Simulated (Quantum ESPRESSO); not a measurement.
# ZrO2 (fluorite type): gap and tunnelling decay against the lattice constant, part 4 of 5

How does squeezing or stretching ZrO2 (fluorite type) change its quality as a tunnel barrier?

Quantum ESPRESSO 7.5; plane-wave DFT, PBE, GBRV ultrasoft pseudopotentials.

So far. Step 6 (Self-consistent run, a = 4.966 Å): The run needed 12 iterations to bring the estimated error under 1e-09 Ry.

**11. Complex band structure, a = 5.12 Å**

Level of this step: complex band structure by pwcond; plane-wave DFT, PBE, GBRV ultrasoft pseudopotentials (Quantum ESPRESSO).

a4.cbs.in reads:

```
&inputcond
  outdir = './out'
  prefixl = 'a4.scf'
  band_file = 'a4.cbs'
  ikind = 0
  ewind = 4.0
  epsproj = 1e-05
  nz1 = 7
  energy0 = 5.55
  denergy = -0.15
/
3
  0.00000000 0.00000000 1.00000000
  0.50000000 0.00000000 1.00000000
  0.50000000 0.50000000 1.00000000
45
```

Command:

```bash
OMP_NUM_THREADS=1 mpirun -n 4 pwcond.x -in a4.cbs.in > a4.cbs.out
```

What it wrote:

```text
[banner, memory and clock lines left out]
Program PWCOND v.7.5 starts
[citation notice left out]

[...]
./out/a4.scf.save/

[...]
negative rho (up, down):  1.342E-01 0.000E+00
     Reading collected, re-writing distributed wavefunctions

===== INPUT FILE containing the left lead =====

     GEOMETRY:

     lattice parameter (alat)  =       6.8415  a.u.
     the volume                =     452.8731 (a.u.)^3
     the cross section         =      46.8067 (a.u.)^2
     l of the unit cell        =       1.4142 (alat)
[...]
Right moving states:
   k1(2pi/a)   k2(2pi/a)   E-Ef (eV)
 Left moving states:
   k1(2pi/a)   k2(2pi/a)   E-Ef (eV)
[... further energies and points left out ...]
---  E-Ef =   -0.9000000  k =    0.5000000   0.5000000
---  ie =         44  ik =          3
 Nchannels of the left tip =            0
 Right moving states:
   k1(2pi/a)   k2(2pi/a)   E-Ef (eV)
 Left moving states:
   k1(2pi/a)   k2(2pi/a)   E-Ef (eV)

---  E-Ef =   -1.0500000  k =    0.5000000   0.5000000
---  ie =         45  ik =          3
 Nchannels of the left tip =            0
 Right moving states:
   k1(2pi/a)   k2(2pi/a)   E-Ef (eV)
 Left moving states:
   k1(2pi/a)   k2(2pi/a)   E-Ef (eV)

[...]
```

It took 2 min on 4 MPI ranks of Intel Xeon Platinum 8488C (Sapphire Rapids), shared host; peak memory 0.33 GiB.

Numbers from this step:

```
peak of the smallest κ at the zone centre : 0.27 Å⁻¹
energy of the peak at the zone centre     : 1.65 eV
peak of the smallest κ at (1/2, 0)        : 0.474 Å⁻¹
peak of the smallest κ at (1/2, 1/2)      : 0.539 Å⁻¹
```

K across = (0, 0) in the cell's reciprocal vectors; values within 0.0025 1/Å of each other count once, columns are sorted by size at each energy, a dash where no further value was kept. Table of Im kz of the slowest decaying states by energy, zero at the highest filled level of the SCF mesh:

| energy (eV) | decay 1 (Å⁻¹) | decay 2 (Å⁻¹) | decay 3 (Å⁻¹) |
| --- | --- | --- | --- |
| -1.05 | 0.628 | 0.979 | 1.11 |
| -0.75 | 0.483 | 0.958 | 1.09 |
| -0.45 | 0.069 | 0.171 | 0.935 |
| -0.15 | 0.148 | 0.411 | 0.912 |
| 0.00 | 0.011 | 0.171 | 0.463 |
| 0.15 | 0.104 | 0.191 | 0.502 |
| 0.45 | 0.174 | 0.221 | 0.559 |
| 0.90 | 0.234 | 0.25 | 0.617 |
| 1.20 | 0.261 | 0.644 | 0.785 |
| 1.50 | 0.269 | 0.282 | 0.666 |
| 1.80 | 0.27 | 0.298 | 0.682 |
| 2.10 | 0.266 | 0.31 | 0.669 |
| 2.40 | 0.253 | 0.318 | 0.621 |
| 2.70 | 0.228 | 0.322 | 0.559 |
| 3.00 | 0.181 | 0.323 | 0.409 |
| 3.30 | 0.044 | 0.096 | 0.321 |
| 3.60 | 0.24 | 0.315 | 0.565 |
| 4.05 | 0.299 | 0.497 | 0.707 |
| 4.35 | 0.246 | 0.282 | 0.456 |
| 4.65 | 0.031 | 0.259 | 0.341 |
| 4.95 | 0.227 | 0.318 | 0.383 |
| 5.25 | 0.182 | 0.346 | 0.429 |
| 5.55 | 0.106 | 0.305 | 0.455 |

**12. SCF with pw.x, a = 5.197 Å**

a5.scf.in reads:

```
&control
  prefix = 'a5.scf'
  outdir = './out'
  pseudo_dir = './pseudo'
  calculation = 'scf'
  tprnfor = .true.
/
&system
  ibrav = 0
  nat = 6
  ntyp = 2
  ecutwfc = 40
  ecutrho = 200
  occupations = 'fixed'
  nbnd = 28
/
&electrons
  conv_thr = 1e-09
  mixing_beta = 0.6
  electron_maxstep = 120
/
ATOMIC_SPECIES
  Zr  91.2240  zr_pbe_v1.uspp.F.UPF
  O   15.9990  o_pbe_v1.2.uspp.F.UPF
CELL_PARAMETERS angstrom
  3.67483394182649 0.00000000000000 0.00000000000000
  0.00000000000000 3.67483394182649 0.00000000000000
  0.00000000000000 0.00000000000000 5.19700000000000
ATOMIC_POSITIONS crystal
  Zr  0.000000000000 0.000000000000 0.000000000000
  O   0.500000000000 0.000000000000 0.250000000000
  O   0.000000000000 0.500000000000 0.250000000000
  Zr  0.500000000000 0.500000000000 0.500000000000
  O   0.500000000000 0.000000000000 0.750000000000
  O   0.000000000000 0.500000000000 0.750000000000
K_POINTS automatic
  6 6 6 0 0 0
```

Command:

```bash
OMP_NUM_THREADS=1 mpirun -n 4 pw.x -nk 4 -in a5.scf.in > a5.scf.out
```

What it wrote:

```text
[banner, memory and clock lines left out]
Program PWSCF v.7.5 starts
[...]
Message from routine setup:
[...]
number of electrons       =        48.00
     number of Kohn-Sham states=           28
     kinetic-energy cutoff     =      40.0000  Ry
     charge density cutoff     =     200.0000  Ry
[...]
number of k points=    40
[...]
Dense  grid:    22589 G-vectors     FFT dimensions: (  32,  32,  45)
[...]
negative rho (up, down):  1.259E-01 0.000E+00
     Starting wfcs are   42 randomized atomic wfcs
[...]
negative rho (up, down):  1.302E-01 0.000E+00
[...]
estimated scf accuracy    <       2.37773964 Ry
[...]
negative rho (up, down):  1.310E-01 0.000E+00
[...]
estimated scf accuracy    <       3.31187882 Ry
[...]
negative rho (up, down):  1.327E-01 0.000E+00
[...]
estimated scf accuracy    <       0.02038563 Ry
[...]
negative rho (up, down):  1.340E-01 0.000E+00
[...]
estimated scf accuracy    <       0.02265379 Ry
[...]
negative rho (up, down):  1.350E-01 0.000E+00
[...]
estimated scf accuracy    <       0.00011335 Ry
[...]
negative rho (up, down):  1.348E-01 0.000E+00
[...]
estimated scf accuracy    <       0.00114784 Ry
[...]
negative rho (up, down):  1.346E-01 0.000E+00
[...]
estimated scf accuracy    <       0.00024003 Ry
[...]
negative rho (up, down):  1.346E-01 0.000E+00
[...]
estimated scf accuracy    <       0.00009859 Ry
[...]
negative rho (up, down):  1.347E-01 0.000E+00
[...]
estimated scf accuracy    <       0.00004858 Ry
[...]
negative rho (up, down):  1.347E-01 0.000E+00
[...]
estimated scf accuracy    <       0.00000185 Ry
[...]
negative rho (up, down):  1.347E-01 0.000E+00
[...]
estimated scf accuracy    <       0.00000333 Ry
[...]
negative rho (up, down):  1.347E-01 0.000E+00
[...]
estimated scf accuracy    <       0.00000016 Ry
[...]
negative rho (up, down):  1.347E-01 0.000E+00
[...]
estimated scf accuracy    <          7.5E-09 Ry
[...]
negative rho (up, down):  1.347E-01 0.000E+00
[...]
estimated scf accuracy    <          3.6E-09 Ry
[...]
negative rho (up, down):  1.347E-01 0.000E+00
[...]
estimated scf accuracy    <       0.00000001 Ry
[...]
negative rho (up, down):  1.347E-01 0.000E+00
[...]
estimated scf accuracy    <       0.00000001 Ry
[...]
negative rho (up, down):  1.347E-01 0.000E+00
[...]
estimated scf accuracy    <          9.0E-09 Ry
[...]
negative rho (up, down):  1.347E-01 0.000E+00
[...]
estimated scf accuracy    <          8.5E-09 Ry
[...]
negative rho (up, down):  1.347E-01 0.000E+00
[...]
estimated scf accuracy    <          8.4E-09 Ry
[...]
negative rho (up, down):  1.347E-01 0.000E+00
[...]
estimated scf accuracy    <       0.00000001 Ry
[...]
negative rho (up, down):  1.347E-01 0.000E+00
[...]
estimated scf accuracy    <          2.8E-09 Ry
[...]
negative rho (up, down):  1.347E-01 0.000E+00
[...]
estimated scf accuracy    <          2.9E-09 Ry
[...]
negative rho (up, down):  1.347E-01 0.000E+00
[...]
highest occupied, lowest unoccupied level (ev):    11.2531   14.4427
!    total energy              =    -328.39674162 Ry
     estimated scf accuracy    <          9.0E-10 Ry
[...]
one-electron contribution =     -55.15546910 Ry
     hartree contribution      =      56.36206260 Ry
     xc contribution           =     -64.91320439 Ry
     ewald contribution        =    -264.69013073 Ry
     convergence has been achieved in  23 iterations
     negative rho (up, down):  1.347E-01 0.000E+00
[...]
Total force =     0.000010     Total SCF correction =     0.000002
[...]
```

The job ended after 17 s (4 MPI ranks; peak memory 0.35 GiB; 68 s of CPU time).

Read from the output:

* free energy: -4468.0653 eV
* valence top, on the run's zero: 11.25 eV
* conduction bottom, on the run's zero: 14.44 eV
* gap by band count: 3.190 eV

**13. Complex band structure, a = 5.197 Å**

a5.cbs.in is the input of step 11 with these lines changed:

```diff
@@ -2,4 +2,4 @@
   outdir = './out'
-  prefixl = 'a4.scf'
-  band_file = 'a4.cbs'
+  prefixl = 'a5.scf'
+  band_file = 'a5.cbs'
   ikind = 0
```

Command:

```bash
OMP_NUM_THREADS=1 mpirun -n 4 pwcond.x -in a5.cbs.in > a5.cbs.out
```

What it wrote:

```text
[banner, memory and clock lines left out]
Program PWCOND v.7.5 starts
[citation notice left out]

[...]
./out/a5.scf.save/

[...]
negative rho (up, down):  1.347E-01 0.000E+00
     Reading collected, re-writing distributed wavefunctions

===== INPUT FILE containing the left lead =====

     GEOMETRY:

     lattice parameter (alat)  =       6.9444  a.u.
     the volume                =     473.6142 (a.u.)^3
     the cross section         =      48.2251 (a.u.)^2
     l of the unit cell        =       1.4142 (alat)
[...]
0.0767762   0.0000000   5.4000000
 Left moving states:
   k1(2pi/a)   k2(2pi/a)   E-Ef (eV)
  -0.0767762   0.0000000   5.4000000
[... further energies and points left out ...]
---  E-Ef =   -0.9000000  k =    0.5000000   0.5000000
---  ie =         44  ik =          3
 Nchannels of the left tip =            0
 Right moving states:
   k1(2pi/a)   k2(2pi/a)   E-Ef (eV)
 Left moving states:
   k1(2pi/a)   k2(2pi/a)   E-Ef (eV)

---  E-Ef =   -1.0500000  k =    0.5000000   0.5000000
---  ie =         45  ik =          3
 Nchannels of the left tip =            0
 Right moving states:
   k1(2pi/a)   k2(2pi/a)   E-Ef (eV)
 Left moving states:
   k1(2pi/a)   k2(2pi/a)   E-Ef (eV)

[...]
```

Run time: 1.7 min. Hardware: 4 MPI ranks; peak memory 0.31 GiB; 6.7 min of CPU time.

Read from the output:

```
peak of the smallest κ at the zone centre : 0.269 Å⁻¹
peak of the smallest κ at (1/2, 0)        : 0.475 Å⁻¹
peak of the smallest κ at (1/2, 1/2)      : 0.536 Å⁻¹
```

**14. Self-consistent run, a = 5.274 Å**

a6.scf.in is the input of step 12 with these lines changed:

```diff
@@ -1,3 +1,3 @@
 &control
-  prefix = 'a5.scf'
+  prefix = 'a6.scf'
   outdir = './out'
@@ -25,5 +25,5 @@
 CELL_PARAMETERS angstrom
-  3.67483394182649 0.00000000000000 0.00000000000000
-  0.00000000000000 3.67483394182649 0.00000000000000
-  0.00000000000000 0.00000000000000 5.19700000000000
+  3.72928116397785 0.00000000000000 0.00000000000000
+  0.00000000000000 3.72928116397785 0.00000000000000
+  0.00000000000000 0.00000000000000 5.27400000000000
 ATOMIC_POSITIONS crystal
```

Command:

```bash
OMP_NUM_THREADS=1 mpirun -n 4 pw.x -nk 4 -in a6.scf.in > a6.scf.out
```

What it wrote:

```text
[banner, memory and clock lines left out]
Program PWSCF v.7.5 starts
[...]
Message from routine setup:
[...]
number of electrons       =        48.00
     number of Kohn-Sham states=           28
     kinetic-energy cutoff     =      40.0000  Ry
     charge density cutoff     =     200.0000  Ry
[...]
number of k points=    40
[...]
Dense  grid:    23613 G-vectors     FFT dimensions: (  32,  32,  45)
[...]
negative rho (up, down):  1.260E-01 0.000E+00
     Starting wfcs are   42 randomized atomic wfcs
[...]
negative rho (up, down):  1.304E-01 0.000E+00
[...]
estimated scf accuracy    <       2.43749702 Ry
[...]
negative rho (up, down):  1.308E-01 0.000E+00
[...]
estimated scf accuracy    <       4.14601296 Ry
[...]
negative rho (up, down):  1.322E-01 0.000E+00
[...]
estimated scf accuracy    <       0.03103956 Ry
[...]
negative rho (up, down):  1.341E-01 0.000E+00
[...]
estimated scf accuracy    <       0.03234882 Ry
[...]
negative rho (up, down):  1.350E-01 0.000E+00
[...]
estimated scf accuracy    <       0.00122964 Ry
[...]
negative rho (up, down):  1.348E-01 0.000E+00
[...]
estimated scf accuracy    <       0.00075477 Ry
[...]
negative rho (up, down):  1.348E-01 0.000E+00
[...]
estimated scf accuracy    <       0.00004152 Ry
[...]
negative rho (up, down):  1.348E-01 0.000E+00
[...]
estimated scf accuracy    <       0.00008413 Ry
[...]
negative rho (up, down):  1.349E-01 0.000E+00
[...]
estimated scf accuracy    <       0.00000580 Ry
[...]
negative rho (up, down):  1.348E-01 0.000E+00
[...]
estimated scf accuracy    <       0.00001127 Ry
[...]
negative rho (up, down):  1.348E-01 0.000E+00
[...]
estimated scf accuracy    <       0.00000133 Ry
[...]
negative rho (up, down):  1.348E-01 0.000E+00
[...]
estimated scf accuracy    <       0.00000005 Ry
[...]
negative rho (up, down):  1.348E-01 0.000E+00
[...]
estimated scf accuracy    <       0.00000003 Ry
[...]
negative rho (up, down):  1.348E-01 0.000E+00
[...]
highest occupied, lowest unoccupied level (ev):    10.5808   13.6421
!    total energy              =    -328.37650929 Ry
     estimated scf accuracy    <          5.0E-10 Ry
[...]
one-electron contribution =     -60.62014087 Ry
     hartree contribution      =      57.78876895 Ry
     xc contribution           =     -64.71946247 Ry
     ewald contribution        =    -260.82567490 Ry
     convergence has been achieved in  14 iterations
     negative rho (up, down):  1.348E-01 0.000E+00
[...]
Total force =     0.000013     Total SCF correction =     0.000001
[...]
```

Elapsed: 12 s, on 4 MPI ranks; peak memory 0.36 GiB.

Numbers from this step:

| Property | Result |
| --- | --- |
| free energy | -4467.7900 eV |
| valence top, on the run's zero | 10.58 eV |
| conduction bottom, on the run's zero | 13.64 eV |
| gap by band count | 3.061 eV |

**15. Complex bands with pwcond.x, a = 5.274 Å**

a6.cbs.in is the input of step 13 with these lines changed:

```diff
@@ -2,4 +2,4 @@
   outdir = './out'
-  prefixl = 'a5.scf'
-  band_file = 'a5.cbs'
+  prefixl = 'a6.scf'
+  band_file = 'a6.cbs'
   ikind = 0
```

Command:

```bash
OMP_NUM_THREADS=1 mpirun -n 4 pwcond.x -in a6.cbs.in > a6.cbs.out
```

What it wrote:

```text
[banner, memory and clock lines left out]
Program PWCOND v.7.5 starts
[citation notice left out]

[...]
./out/a6.scf.save/

[...]
negative rho (up, down):  1.348E-01 0.000E+00
     Reading collected, re-writing distributed wavefunctions

===== INPUT FILE containing the left lead =====

     GEOMETRY:

     lattice parameter (alat)  =       7.0473  a.u.
     the volume                =     494.9792 (a.u.)^3
     the cross section         =      49.6647 (a.u.)^2
     l of the unit cell        =       1.4142 (alat)
[...]
0.1780198   0.0000000   5.4000000
 Left moving states:
   k1(2pi/a)   k2(2pi/a)   E-Ef (eV)
  -0.1780198   0.0000000   5.4000000
[... further energies and points left out ...]
---  E-Ef =   -0.9000000  k =    0.5000000   0.5000000
---  ie =         44  ik =          3
 Nchannels of the left tip =            0
 Right moving states:
   k1(2pi/a)   k2(2pi/a)   E-Ef (eV)
 Left moving states:
   k1(2pi/a)   k2(2pi/a)   E-Ef (eV)

---  E-Ef =   -1.0500000  k =    0.5000000   0.5000000
---  ie =         45  ik =          3
 Nchannels of the left tip =            0
 Right moving states:
   k1(2pi/a)   k2(2pi/a)   E-Ef (eV)
 Left moving states:
   k1(2pi/a)   k2(2pi/a)   E-Ef (eV)

[...]
```

Run time: 2.2 min. Hardware: 4 MPI ranks; peak memory 0.34 GiB; 8.8 min of CPU time.

Numbers from this step:

* peak of the smallest κ at the zone centre: 0.268 Å⁻¹
* peak of the smallest κ at (1/2, 1/2): 0.533 Å⁻¹

**16. Self-consistent run, a = 5.35 Å**

a7.scf.in is the input of step 14 with these lines changed:

```diff
@@ -1,3 +1,3 @@
 &control
-  prefix = 'a6.scf'
+  prefix = 'a7.scf'
   outdir = './out'
@@ -25,5 +25,5 @@
 CELL_PARAMETERS angstrom
-  3.72928116397785 0.00000000000000 0.00000000000000
-  0.00000000000000 3.72928116397785 0.00000000000000
-  0.00000000000000 0.00000000000000 5.27400000000000
+  3.78302127934803 0.00000000000000 0.00000000000000
+  0.00000000000000 3.78302127934803 0.00000000000000
+  0.00000000000000 0.00000000000000 5.35000000000000
 ATOMIC_POSITIONS crystal
```

Command:

```bash
OMP_NUM_THREADS=1 mpirun -n 4 pw.x -nk 4 -in a7.scf.in > a7.scf.out
```

What it wrote:

```text
[banner, memory and clock lines left out]
Program PWSCF v.7.5 starts
[...]
Message from routine setup:
[...]
number of electrons       =        48.00
     number of Kohn-Sham states=           28
     kinetic-energy cutoff     =      40.0000  Ry
     charge density cutoff     =     200.0000  Ry
[...]
number of k points=    40
[...]
Dense  grid:    24665 G-vectors     FFT dimensions: (  36,  36,  45)
[...]
negative rho (up, down):  1.217E-01 0.000E+00
     Starting wfcs are   42 randomized atomic wfcs
[...]
negative rho (up, down):  1.253E-01 0.000E+00
[...]
estimated scf accuracy    <       2.50504764 Ry
[...]
negative rho (up, down):  1.253E-01 0.000E+00
[...]
estimated scf accuracy    <       5.43733258 Ry
[...]
negative rho (up, down):  1.263E-01 0.000E+00
[...]
estimated scf accuracy    <       0.06597104 Ry
[...]
negative rho (up, down):  1.287E-01 0.000E+00
[...]
estimated scf accuracy    <       0.05293720 Ry
[...]
negative rho (up, down):  1.296E-01 0.000E+00
[...]
estimated scf accuracy    <       0.00642792 Ry
[...]
negative rho (up, down):  1.293E-01 0.000E+00
[...]
estimated scf accuracy    <       0.00245497 Ry
[...]
negative rho (up, down):  1.294E-01 0.000E+00
[...]
estimated scf accuracy    <       0.00012527 Ry
[...]
negative rho (up, down):  1.294E-01 0.000E+00
[...]
estimated scf accuracy    <       0.00004077 Ry
[...]
negative rho (up, down):  1.294E-01 0.000E+00
[...]
estimated scf accuracy    <       0.00000640 Ry
[...]
negative rho (up, down):  1.294E-01 0.000E+00
[...]
estimated scf accuracy    <       0.00000347 Ry
[...]
negative rho (up, down):  1.294E-01 0.000E+00
[...]
estimated scf accuracy    <       0.00000084 Ry
[...]
negative rho (up, down):  1.294E-01 0.000E+00
[...]
estimated scf accuracy    <       0.00000003 Ry
[...]
negative rho (up, down):  1.294E-01 0.000E+00
[...]
estimated scf accuracy    <       0.00000003 Ry
[...]
negative rho (up, down):  1.294E-01 0.000E+00
[...]
highest occupied, lowest unoccupied level (ev):     9.9510   12.8856
!    total energy              =    -328.34581314 Ry
     estimated scf accuracy    <          8.2E-11 Ry
[...]
one-electron contribution =     -65.87920218 Ry
     hartree contribution      =      59.19348922 Ry
     xc contribution           =     -64.53961244 Ry
     ewald contribution        =    -257.12048774 Ry
     convergence has been achieved in  14 iterations
     negative rho (up, down):  1.294E-01 0.000E+00
[...]
Total force =     0.000017     Total SCF correction =     0.000000
[...]
```

The job ended after 12 s (4 MPI ranks; peak memory 0.37 GiB).

Numbers from this step:

```
free energy                          : -4467.3724 eV
valence top, on the run's zero       : 9.951 eV
conduction bottom, on the run's zero : 12.89 eV
gap by band count                    : 2.935 eV
```

**17. Complex bands with pwcond.x, a = 5.35 Å**

a7.cbs.in is the input of step 15 with these lines changed:

```diff
@@ -2,4 +2,4 @@
   outdir = './out'
-  prefixl = 'a6.scf'
-  band_file = 'a6.cbs'
+  prefixl = 'a7.scf'
+  band_file = 'a7.cbs'
   ikind = 0
```

Command:

```bash
OMP_NUM_THREADS=1 mpirun -n 4 pwcond.x -in a7.cbs.in > a7.cbs.out
```

What it wrote:

```text
[banner, memory and clock lines left out]
Program PWCOND v.7.5 starts
[citation notice left out]

[...]
./out/a7.scf.save/

[...]
negative rho (up, down):  1.294E-01 0.000E+00
     Reading collected, re-writing distributed wavefunctions

===== INPUT FILE containing the left lead =====

     GEOMETRY:

     lattice parameter (alat)  =       7.1489  a.u.
     the volume                =     516.6875 (a.u.)^3
     the cross section         =      51.1064 (a.u.)^2
     l of the unit cell        =       1.4142 (alat)
[...]
0.2517895   0.0000000   5.4000000
 Left moving states:
   k1(2pi/a)   k2(2pi/a)   E-Ef (eV)
  -0.2517895   0.0000000   5.4000000
[... further energies and points left out ...]
---  E-Ef =   -0.9000000  k =    0.5000000   0.5000000
---  ie =         44  ik =          3
 Nchannels of the left tip =            0
 Right moving states:
   k1(2pi/a)   k2(2pi/a)   E-Ef (eV)
 Left moving states:
   k1(2pi/a)   k2(2pi/a)   E-Ef (eV)

---  E-Ef =   -1.0500000  k =    0.5000000   0.5000000
---  ie =         45  ik =          3
 Nchannels of the left tip =            0
 Right moving states:
   k1(2pi/a)   k2(2pi/a)   E-Ef (eV)
 Left moving states:
   k1(2pi/a)   k2(2pi/a)   E-Ef (eV)

[...]
```

Run time: 2.7 min. Hardware: 4 MPI ranks; peak memory 0.35 GiB.

Read from the output:

* peak of the smallest κ at the zone centre: 0.265 Å⁻¹
* energy of the peak at the zone centre: 1.5 eV
* peak of the smallest κ at (1/2, 1/2): 0.53 Å⁻¹

(Continued in part 5 of 5.)

[Logs are printed without paths, hosts, clocks, repeated set-up lines and the standing remarks that a program may print on its own settings, such as how far it seeks lower states.]

[Hosts, paths, dates, database ids (printed as entryN), source tags and the programs' standing remarks are cut or masked in the printed files.]

[Maps of the electrostatic potential energy from the unnamed code leave out the sawtooth potential of an applied field or a dipole correction, so their vacuum need not be flat; planar profiles and work functions include it.]
